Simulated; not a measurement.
**MoS2 monolayer (1T): following an unstable mode**

Aim: this structure of MoS2 monolayer (1T) is to be tested for unstable modes, and one is followed downhill.

Method: DFT PBEsol, scalar-relativistic, plane waves, PAW; PAW set soft_1.

Report form: the programs' logs are mostly left out.

### 1. The starting structure

The cell holds 3 atoms: 1 Mo and 2 S. Cell: a = 3.113 Å, b = 3.113 Å, c = 29.504 Å, α = 90.0°, β = 90.0°, γ = 120.0°. It derives from MoS2. Vacuum lies along c.

Structure file:

```cif
data_structure
_symmetry_space_group_name_H-M 'P 1'
_symmetry_Int_Tables_number 1
_cell_length_a 3.1127
_cell_length_b 3.1127
_cell_length_c 29.5040
_cell_angle_alpha 90.000
_cell_angle_beta 90.000
_cell_angle_gamma 120.000
_cell_volume 247.57
loop_
_atom_site_label
_atom_site_type_symbol
_atom_site_fract_x
_atom_site_fract_y
_atom_site_fract_z
_atom_site_occupancy
Mo1 Mo 0.00000 0.00000 0.33894 1
S2 S 0.33333 0.66667 0.39336 1
S3 S 0.66667 0.33333 0.28452 1
```

### 2. Phonons on a q mesh

The cell comes from relaxations at this level that are not shown. Stability and thermal properties need the whole zone. Linear response on a 6×6×1 q mesh gives force constants as far as a supercell of that size would.

The input, input.yaml:

```yaml
crystal:
  lattice:
    - [3.1127453568, 0.0, 0.0]
    - [-1.5563726784, 2.6957165545, 0.0]
    - [0.0, 0.0, 29.504]
  atoms:
    - { symbol: Mo, position: [0.0, 0.0, 0.3389370933] }
    - { symbol: S, position: [0.3333333333, 0.6666666667, 0.3933579843] }
    - { symbol: S, position: [0.6666666667, 0.3333333333, 0.2845162023] }
  periodic: [true, true, false]
kpoints:
  mp_grid: { grid: [18, 18, 1] }
hamiltonian:
  xc: pbesol
  pseudopotentials: { kind: paw, paw: { folder: soft_1 }, xc_functional: pbe }
scf:
  occupations: { method: methfessel_paxton, width: 0.2 }
output:
  eigenvalues: true
phonons:
  method: dfpt
  qmesh: [6, 6, 1]
  temperatures: { t_max: 1000, t_step: 50 }
  qpath:
    path:
      - [0.0, 0.0, 0.0]
      - [0.5, 0.0, 0.0]
      - [0.33333333, 0.33333333, 0.0]
      - [0.0, 0.0, 0.0]
    npoints: 10
```

The run is started by

```bash
$ dft run input.yaml --threads 4 --pin off --max-ram 16384MiB --backend cpu --events-out ev --progress --plain --runs-dir out
```

It took 23 min on 4 threads of Arm Neoverse V1, shared host; peak memory 2.9 GiB.

This step gave:

| Quantity | Value |
| --- | --- |
| gap on the k-mesh | 0 eV |
| sum-rule residual before enforcement | 1.45e-5 eV/Å² |
| lowest frequency on the path | -288.9 cm⁻¹ |
| point group | -3m |
| highest frequency on the path or at a solved wavevector | 402.2 cm⁻¹ |
| area per atom | 2.797 Å² |
| highest optical mode at the zone centre (no LO-TO term) | 402.0 cm⁻¹ |
| lowest optical zone-centre mode | 240.2 cm⁻¹ |
| lowest mode on the q mesh (acoustic modes at Γ apart) | -288.9 cm⁻¹ |

Frequencies (cm⁻¹) solved at each irreducible wavevector; negative means imaginary. Frequencies by wavevector, by row:

| q in reciprocal lattice units | star | mode 1 | mode 2 | mode 3 | mode 4 | mode 5 | mode 6 | mode 7 | mode 8 | mode 9 |
| --- | --- | --- | --- | --- | --- | --- | --- | --- | --- | --- |
| 0 0 0 | 1 | 0 | 0 | 0 | 240.2 | 240.2 | 265.6 | 265.6 | 364.1 | 402 |
| 0 0.1667 0 | 6 | 43.5 | 82.8 | 111.7 | 245.4 | 278.6 | 283.3 | 301.8 | 365.1 | 397 |
| 0 0.3333 0 | 6 | 53.1 | 118 | 121.4 | 264.7 | 288.2 | 312.6 | 323.6 | 353.9 | 378.4 |
| 0 -0.5 0 | 3 | -288.9 | 67.7 | 153.4 | 272.7 | 285.9 | 318.1 | 328.9 | 343.7 | 371.1 |
| 0.1667 0.1667 0 | 6 | 95.2 | 119.2 | 127.5 | 250.1 | 277.9 | 307.6 | 317.6 | 362.4 | 367.3 |
| 0.1667 0.3333 0 | 12 | -203.1 | 86 | 142.5 | 270.2 | 294.1 | 319.8 | 334.2 | 339.7 | 359.4 |
| 0.3333 0.3333 0 | 2 | -162.5 | -162.5 | 146.6 | 298.7 | 298.7 | 320.2 | 327.9 | 336.8 | 336.8 |

Interpolated from a 6×6×1 q mesh. The phonon branches at the labelled points (cm⁻¹):

| point | branch 1 | branch 2 | branch 3 | branch 4 | branch 5 | branch 6 | branch 7 | branch 8 | branch 9 |
| --- | --- | --- | --- | --- | --- | --- | --- | --- | --- |
| Γ | 0 | 0 | 0 | 240 | 240 | 266 | 266 | 364 | 402 |
| halfway | 83 | 113 | 150 | 253 | 288 | 299 | 316 | 362 | 386 |
| M | -289 | 68 | 153 | 273 | 286 | 318 | 329 | 344 | 371 |
| halfway | -242 | 35 | 150 | 273 | 296 | 322 | 333 | 341 | 357 |
| K | -162 | -162 | 147 | 299 | 299 | 320 | 328 | 337 | 337 |
| halfway | 95 | 119 | 128 | 250 | 278 | 308 | 318 | 362 | 367 |
| Γ | 0 | 0 | 0 | 240 | 240 | 266 | 266 | 364 | 402 |

Symmetry leaves 7 wavevectors to solve. The lowest mode among them, the acoustic zeros apart, lies at q = (0, -0.5, 0) and is imaginary, 288.9i cm⁻¹, so the energy falls along it.

### 3. The mode frozen in, largest atomic shift 0 Å

The mode followed lies at q = (0.333, 0.333, 0) with frequency 162.5i cm⁻¹ and is 2-fold degenerate, one of the unstable modes though not the softest. At small amplitude the distorted cell has space group no. 143 by a symmetry search on the positions. The undistorted cell that holds it gives the zero of energy on the same k mesh.

System of this step: MoS2 monolayer (1T). The cell holds 9 atoms: 3 Mo and 6 S. Its edges and angles: a = 5.391 Å, b = 5.391 Å, c = 29.504 Å, α = 90.0°, β = 90.0°, γ = 60.0°. It derives from MoS2. Vacuum lies along c.

The input, input.yaml:

```yaml
crystal:
  lattice:
    - [1.0e-10, -5.391433109, 0.0]
    - [-4.6691180352, -2.6957165546, 0.0]
    - [0.0, 0.0, -29.504]
  atoms:
    - { symbol: Mo, position: [0.3333333333, 0.3333333333, 0.6610629067] }
    - { symbol: Mo, position: [0.0, 0.0, 0.6610629067] }
    - { symbol: Mo, position: [0.6666666667, 0.6666666667, 0.6610629067] }
    - { symbol: S, position: [0.3333333333, 0.6666666667, 0.6066420157] }
    - { symbol: S, position: [1.0, 0.3333333333, 0.6066420157] }
    - { symbol: S, position: [0.6666666667, 1.0, 0.6066420157] }
    - { symbol: S, position: [0.6666666667, 0.3333333333, 0.7154837977] }
    - { symbol: S, position: [0.3333333333, 0.0, 0.7154837977] }
    - { symbol: S, position: [0.0, 0.6666666667, 0.7154837977] }
  periodic: [true, true, false]
kpoints:
  mp_grid: { grid: [9, 9, 1] }
hamiltonian:
  xc: pbesol
  pseudopotentials: { kind: paw, paw: { folder: soft_1 }, xc_functional: pbe }
scf:
  occupations: { method: methfessel_paxton, width: 0.2 }
output:
  forces: true
  stress: true
  eigenvalues: true
```

It took 12 s on 4 threads; peak memory 1.4 GiB; 43 s of CPU time.

This step gave:

```
energy from the undistorted cell : 0 meV/atom
```

### 4. The mode frozen in, largest atomic shift 0.22 Å

The atoms are moved along the unstable eigenvector, the largest shift by 0.22 Å, with the cell fixed.

input.yaml, the sections that differ from step 3:

```yaml
crystal:
  lattice:
    - [1.0e-10, -5.391433109, 0.0]
    - [-4.6691180352, -2.6957165546, 0.0]
    - [0.0, 0.0, -29.504]
  atoms:
    - { symbol: Mo, position: [0.2867176805, 0.3625763412, 0.6610628967] }
    - { symbol: Mo, position: [0.0173743045, -0.0466171814, 0.6610629151] }
    - { symbol: Mo, position: [0.695911397, 0.6840387186, 0.6610629083] }
    - { symbol: S, position: [0.3446481113, 0.6624499935, 0.6066420644] }
    - { symbol: S, position: [0.9957837457, 0.32623501, 0.6066420905] }
    - { symbol: S, position: [0.6595679901, 1.011314739, 0.6066418922] }
    - { symbol: S, position: [0.6666666754, 0.3333333442, 0.7120060592] }
    - { symbol: S, position: [0.3333332778, 2.384e-07, 0.7148387324] }
    - { symbol: S, position: [4.68e-08, 0.6666664174, 0.7196067511] }
  periodic: [true, true, false]
# kpoints, hamiltonian, scf, output: as in step 3
```

The job ended after 22 s (4 threads; peak memory 1.3 GiB; 87 s of CPU time).

Numbers from this step:

* energy from the undistorted cell: -23.03 meV/atom

The energy, extrapolated to zero smearing, is -23.03 meV/atom against the undistorted cell.

### 5. Energy along the mode, all amplitudes (two of the runs are shown above)

An imaginary frequency means negative curvature, so the energy should fall and then rise again as anharmonic terms take over.

This step gave:

- depth at the lowest point sampled: 23.03 meV/atom
- largest atomic shift at that point: 0.22 Å

Energy from the parent against largest shift of an atom, one sign:

| largest shift of an atom, one sign (Å) | energy from the parent (meV/atom) |
| --- | --- |
| 0.000 | 0 |
| 0.040 | -2.53 |
| 0.080 | -8.91 |
| 0.140 | -20.5 |
| 0.220 | -23.0 |
| 0.320 | 27.6 |

Displacement at unit largest shift by atom:

| atom | x (Å) | y (Å) | z (Å) | size |
| --- | --- | --- | --- | --- |
| Mo1 | -0.62 | 0.78 | 0.00 | 1.00 |
| Mo2 | 0.99 | 0.14 | 0.00 | 1.00 |
| Mo3 | -0.37 | -0.93 | 0.00 | 1.00 |
| S4 | 0.09 | -0.23 | 0.00 | 0.24 |
| S5 | 0.15 | 0.19 | 0.00 | 0.24 |
| S6 | -0.24 | 0.04 | 0.00 | 0.24 |
| S7 | 0.00 | 0.00 | 0.47 | 0.47 |
| S8 | 0.00 | 0.00 | 0.09 | 0.09 |
| S9 | 0.00 | 0.00 | -0.55 | 0.55 |

The lowest of the steps tried is at 0.22 Å, 23.0 meV/atom below the parent; the bottom of the well need not coincide with a step.

### 6. Relaxing from the distorted cell

Starting from the lowest point found, all atoms and the cell are let go, so that strain and other modes of the same symmetry can join in.

input.yaml, as its differences from that of step 4:

```diff
@@ -27 +27,10 @@
   eigenvalues: true
+  write_density: true
+  write_potential: true
+  elf: true
+  volumetric_format: npy
+relax:
+  adjacent_minimum: "off"
+  f_tol: 0.002
+  max_steps: 120
+  cell: { stress_2d_tol: 0.005 }
```

It took 4.3 min on 4 threads; peak memory 1.4 GiB; 17 min of CPU time.

Step by step:

| step | energy less that of the first step (eV) | largest force component (eV/Å) | volume (Å³) |
| --- | --- | --- | --- |
| 1 | 0.0000 | 0.8227 | 742.71 |
| 2 | -0.3669 | 0.8246 | 799.92 |
| 3 | -0.4987 | 0.4463 | 800.38 |
| 4 | -0.5587 | 0.3856 | 781.02 |
| 5 | -0.5489 | 0.3852 | 778.82 |
| 6 | -0.5793 | 0.0239 | 782.91 |
| 7 | -0.5793 | 0.0362 | 782.74 |
| 8 | -0.5794 | 0.0059 | 782.94 |
| 9 | -0.5794 | 0.0004 | 783.04 |
| 10* | -0.5812 | 0.0007 | 783.04 |
| 11 | -0.5812 | 0.0002 | 783.12 |
| 12* | -0.5812 | 0.0002 | 783.12 |

Relaxation steps marked * repeat the geometry before them on a plane-wave basis chosen anew for their cell, so energy and pressure can jump there. Relaxation steps 5, 7 were tried and not accepted.

The run keeps the 3 symmetry operations that it works with, so distortions that break them were not tested.

| cell as run | before | after | change |
| --- | --- | --- | --- |
| a (Å) | 5.391 | 5.536 | +2.7 % |
| b (Å) | 5.391 | 5.536 | +2.7 % |

The atoms that moved most (Å, along periodic axes as changes of fractional coordinates times the final cell, across vacuum about the mean position):

| atom | dx | dy | dz | length |
| --- | --- | --- | --- | --- |
| S7 | 0.000 | 0.000 | 0.294 | 0.294 |
| Mo3 | -0.168 | 0.065 | -0.026 | 0.182 |
| Mo1 | 0.140 | 0.113 | -0.026 | 0.182 |
| Mo2 | 0.028 | -0.178 | -0.026 | 0.182 |
| S6 | -0.035 | -0.059 | -0.064 | 0.094 |
| S4 | 0.069 | 0.000 | -0.064 | 0.094 |
| S5 | -0.034 | 0.060 | -0.064 | 0.094 |
| S8 | 0.000 | 0.000 | -0.081 | 0.081 |

The relaxed structure:

```cif
data_structure
_symmetry_space_group_name_H-M 'P 1'
_symmetry_Int_Tables_number 1
_cell_length_a 5.5362
_cell_length_b 5.5362
_cell_length_c 29.5040
_cell_angle_alpha 90.000
_cell_angle_beta 90.000
_cell_angle_gamma 60.000
_cell_volume 783.12
loop_
_atom_site_label
_atom_site_type_symbol
_atom_site_fract_x
_atom_site_fract_y
_atom_site_fract_z
_atom_site_occupancy
Mo1 Mo 0.28087 0.33334 0.66196 1
Mo2 Mo 0.05246 0.94753 0.66196 1
Mo3 Mo 0.66667 0.71913 0.66196 1
S4 S 0.35189 0.64810 0.60883 1
S5 S 0.98144 0.33333 0.60883 1
S6 S 0.66667 0.01856 0.60883 1
S7 S 0.66667 0.33333 0.70204 1
S8 S 0.33333 0.00000 0.71759 1
S9 S 0.00000 0.66667 0.71759 1
```

Numbers from this step:

| Property | Result |
| --- | --- |
| gap on the k-mesh | 0.8334 eV |
| area per atom | 2.949 Å² |

Electrostatic potential energy in the ac plane at fractional y = 0.333, with atoms of Mo and S within 0.2 Å of it. With pseudopotentials it is smooth inside the atoms' cores, unlike the true potential.

Ten even steps from '0' (-34 eV) to '9' (0 eV), each cell a mean:
```
999999999999999
999999999999999
999999999999999
999999999999999
999999999999999
999999999999999
999999985334799
873111364112689
442101378999865
016899999998610
999999999999999
999999999999999
999999999999999
999999999999999
999999999999999
999999999999999
999999999999999
999999999999999
999999999999999
999999999999999
999999999999999
999999999999999
999999999999999
999999999999999
```
Columns run along a (5.5 Å; values clipped at the 3rd and 97th percentile), rows up along c (29.5 Å). Atoms in or near the plane, at fractional coordinates: Mo at (0.28, 0.66), S at (0.98, 0.61), S at (0.67, 0.70).

Valence density in the ac plane at fractional y = 0.333, with atoms of Mo and S within 0.2 Å of it. It is the smooth field of the valence electrons, not physical close to the nuclei.

Ten steps, logarithmic in the rise over the least value, from '_' (0.0 e/Å³) to '@' (3.8 e/Å³), each cell a mean:
```
______________________________
______________________________
______________________________
______________________________
______________________________
__________________......______
..::------::--==********++--::
--==##@@@@@@##**********++==--
****##@@@@@@##==--------==++**
**##++==----------::::--++****
--::....______________....----
______________________________
______________________________
______________________________
______________________________
______________________________
______________________________
______________________________
______________________________
______________________________
______________________________
______________________________
______________________________
______________________________
```
Columns run along a (5.5 Å), rows up along c (29.5 Å). Atoms in or near the plane, at fractional coordinates: Mo at (0.28, 0.66), S at (0.98, 0.61), S at (0.67, 0.70).

ELF in the ac plane at fractional y = 0.333, with atoms of Mo and S within 0.2 Å of it. It is the smooth field of the valence electrons, not physical close to the nuclei.

Ten even steps from '_' (0.00) to '@' (0.83), each cell a mean:
```
______________________________
______________________________
______________________________
______________________________
______________________________
________________--++++==::____
__..........::##@@@@%%@@%%==__
..::==**++++==**@@**==####==..
**++++******==::::....::==++**
++@@@@++......::..____--%%@@++
@@##==..______________..==%%@@
..__________________________..
______________________________
______________________________
______________________________
______________________________
______________________________
______________________________
______________________________
______________________________
______________________________
______________________________
______________________________
______________________________
```
Columns run along a (5.5 Å), rows up along c (29.5 Å). Atoms in or near the plane, at fractional coordinates: Mo at (0.28, 0.66), S at (0.98, 0.61), S at (0.67, 0.70).

The distorted start has space group P3; the relaxation ends in P31m.

### 7. The new phase in its own primitive cell

The relaxed structure is symmetrised, reduced to its primitive cell and relaxed tightly, as its phonons need.

The input, input.yaml:

```yaml
crystal:
  lattice:
    - [1.0e-10, -5.5361625348, 0.0]
    - [-4.7944573946, -2.7680812675, 0.0]
    - [0.0, 0.0, -29.504]
  atoms:
    - { symbol: Mo, position: [0.2808653922, 0.3333365894, 0.6619558891] }
    - { symbol: Mo, position: [0.0524646851, -0.0524679411, 0.6619558891] }
    - { symbol: Mo, position: [0.6666699227, 0.7191313517, 0.6619558891] }
    - { symbol: S, position: [0.3518949784, 0.6481034131, 0.6088276905] }
    - { symbol: S, position: [0.9814367464, 0.3333349418, 0.6088276905] }
    - { symbol: S, position: [0.6666682752, 1.018561645, 0.6088276905] }
    - { symbol: S, position: [0.6666666667, 0.3333333333, 0.7020442524] }
    - { symbol: S, position: [0.3333333333, 0.0, 0.7175853776] }
    - { symbol: S, position: [0.0, 0.6666666667, 0.7175859413] }
  periodic: [true, true, false]
kpoints:
  mp_grid: { grid: [6, 6, 1] }
hamiltonian:
  xc: pbesol
  pseudopotentials: { kind: paw, paw: { folder: soft_1 }, xc_functional: pbe }
scf:
  occupations: { method: fixed }
output:
  forces: true
  stress: true
  eigenvalues: true
relax:
  adjacent_minimum: "off"
  f_tol: 0.001
  max_steps: 60
  cell: { stress_2d_tol: 0.002 }
```

Elapsed: 31 s, on 4 threads; peak memory 1.2 GiB.

Little changed from the start: no atom moved by 0.005 Å and no cell edge by 0.1 %.

This step gave:

```yaml
gap_on_the_k_mesh: 0.8356 eV
direct_gap_on_mesh: 0.8356 eV
```

The largest force component left is 0.59 meV/Å, within the tolerances set.

(Continued in part 2 of 2.)

[Logs are printed without paths, hosts, clocks, repeated set-up lines and the standing remarks that a program may print on its own settings, such as how far it seeks lower states.]

[Hosts, paths, dates, database ids (printed as entryN), source tags and the programs' standing remarks are cut or masked in the printed files.]
